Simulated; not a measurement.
Computed results, one entry a study.

```
! title: AlSi2 (built on the sites of a database entry of ScSi2): the cell at rest
! method: DFT RPBE, scalar-relativistic, plane waves, PAW
! program: unnamed code
! settings of one run: cutoff 420 eV, 12×12×12 k-mesh, Methfessel-Paxton occupations, smearing width 0.15 eV
! cost: 4 runs, 19 s in all on 4 threads of Arm Neoverse V1, shared host (the runs of this entry)
! notes: The structure was built from a prototype and need not be the compound’s stable phase. The runs are without spin polarisation, although the cell has an odd electron count. The starting cell was built on a prototype and not taken from a measurement, so the phase need not exist.
! space group after relaxation (within 0.01 Å): P6/mmm
! lattice constant a: 4.464 Å
! lattice constant b: 4.464 Å
! lattice constant c: 2.679 Å
! volume per atom: 15.4 Å³
CELL_PARAMETERS angstrom
4.46368 0.00000 0.00000
-2.23184 3.86566 0.00000
0.00000 0.00000 2.67898
ATOMIC_POSITIONS crystal
Al 0.00000 0.00000 0.00000
Si 0.33333 0.66667 0.50000
Si 0.66667 0.33333 0.50000
```

[Logs are printed without paths, hosts, clocks, repeated set-up lines and the standing remarks that a program may print on its own settings, such as how far it seeks lower states.]

[Hosts, paths, dates, database ids (printed as entryN), source tags and the programs' standing remarks are cut or masked in the printed files.]
